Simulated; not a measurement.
# Al(111) / 5.0 Å vacuum / Tc(0001): current against voltage

Do two unlike metals across vacuum rectify? Test case: Al(111) / 5.0 Å vacuum / Tc(0001).

Calculated with an electronic-structure code; plane-wave DFT, PBE, PAW files; density and current solved under bias between two reservoirs (Landauer), atoms on ideal sites; PAW set dft+soft_1.

The cell holds 23 atoms: 11 Al and 12 Tc. Cell: a = 2.862 Å, b = 2.862 Å, c = 64.536 Å, α = 90.0°, β = 90.0°, γ = 120.0°. It derives from Al and Tc. Regions: left lead, 11 atoms (11 Al); right lead, 12 atoms (12 Tc). Vacuum lies along c.

- conductance at 0 V: 8.1e13 S/m²
- current density at -1.6 V: -1.86e14 A/m²
- current density at -0.8 V: -8.35e13 A/m²
- current density at 0.8 V: 6.89e13 A/m²
- current density at 1.6 V: 1.59e14 A/m²
- voltage drop at 1.6 V: 1.52 V

**Reading.** The junction passes 1.6e14 A/m² at 1.6 V and has a conductance of 8.1e13 S/m² at 0 V. With 0.074 G0 per surface cell the junction lies between tunnelling and contact. 95.1 % of the bias falls between the cuts in the two leads at 1.6 V, the rest at the reservoirs. From 0.8 to 1.6 V in size, I/V changes by a factor of 1.2 on the positive branch (superlinear) and 1.1 on the negative one (near linear). At ±1.6 V the current is 1.2 times larger when the upper lead has the higher Fermi level, and the half mesh gives the same sense (1.2). The leads' potential fails to repeat by up to 103 meV, more than the few hundredths of an eV wanted. On every other k-point the current differs by up to 20 % (at 0.8 V), so the mesh isn't converged. Tc(0001) is stretched by 4.5 % in plane to fit Al(111), at its own atomic volume.

**Question.** Which input and command would start the first run of this session?

One input that does so (others would too):

Contents of input.yaml:

```yaml
crystal:
  lattice:
    - [2.862347037, 0.0, 0.0]
    - [-1.4311735185, 2.4788652485, 0.0]
    - [0.0, 0.0, 64.5363091577]
  atoms:
    - { symbol: Al, position: [0.0, 0.0, 0.1084660727] }
    - { symbol: Al, position: [0.3333333333, 0.6666666667, 0.1446797422] }
    - { symbol: Al, position: [0.6666666667, 0.3333333333, 0.1808934116] }
    - { symbol: Al, position: [0.0, 0.0, 0.2171070811] }
    - { symbol: Al, position: [0.3333333333, 0.6666666667, 0.2533207506] }
    - { symbol: Al, position: [0.6666666667, 0.3333333333, 0.2895344201] }
    - { symbol: Al, position: [0.0, 0.0, 0.3257480896] }
    - { symbol: Al, position: [0.3333333333, 0.6666666667, 0.361961759] }
    - { symbol: Al, position: [0.6666666667, 0.3333333333, 0.3981754285] }
    - { symbol: Al, position: [0.0, 0.0, 0.434389098] }
    - { symbol: Al, position: [0.3333333333, 0.6666666667, 0.4706027675] }
    - { symbol: Tc, position: [0.3333333333, 0.6666666667, 0.5480785337] }
    - { symbol: Tc, position: [0.6666666667, 0.3333333333, 0.5793017513] }
    - { symbol: Tc, position: [0.3333333333, 0.6666666667, 0.6105249689] }
    - { symbol: Tc, position: [0.6666666667, 0.3333333333, 0.6417481865] }
    - { symbol: Tc, position: [0.3333333333, 0.6666666667, 0.6729714041] }
    - { symbol: Tc, position: [0.6666666667, 0.3333333333, 0.7041946217] }
    - { symbol: Tc, position: [0.3333333333, 0.6666666667, 0.7354178393] }
    - { symbol: Tc, position: [0.6666666667, 0.3333333333, 0.7666410569] }
    - { symbol: Tc, position: [0.3333333333, 0.6666666667, 0.7978642745] }
    - { symbol: Tc, position: [0.6666666667, 0.3333333333, 0.8290874921] }
    - { symbol: Tc, position: [0.3333333333, 0.6666666667, 0.8603107097] }
    - { symbol: Tc, position: [0.6666666667, 0.3333333333, 0.8915339273] }
kpoints:
  mp_grid: { grid: [8, 8, 1] }
hamiltonian:
  xc: pbe
  pseudopotentials: { kind: paw, paw: { Al: "soft_1/Al.paw" } }
scf:
  occupations: { method: fermi_dirac, width: 0.1 }
  max_iter: 80
output:
  current_voltage:
    leads: [[4, 5], [16, 18]]
    bias: [0.8, -0.8, 1.6, -1.6]
    kmesh: [22, 22]
    de: 0.036
    electrode_ends: [10, 11]
  write_potential: true
  write_density: true
  volumetric_format: npy
  elf: true
```

Launch:

```
> dft run input.yaml --threads 4 --pin off --max-ram 15360MiB --backend cpu --events-out ev --progress --plain --runs-dir out
```

Run time: 27 min on 4 threads of Arm Neoverse V1, shared host (SCF and current under bias, PBE, Al11Tc12, 23 atoms, k-mesh 8×8×1, cutoff 500 eV).

[Logs are printed without paths, hosts, clocks, repeated set-up lines and the standing remarks that a program may print on its own settings, such as how far it seeks lower states.]

[Hosts, paths, dates, database ids (printed as entryN), source tags and the programs' standing remarks are cut or masked in the printed files.]
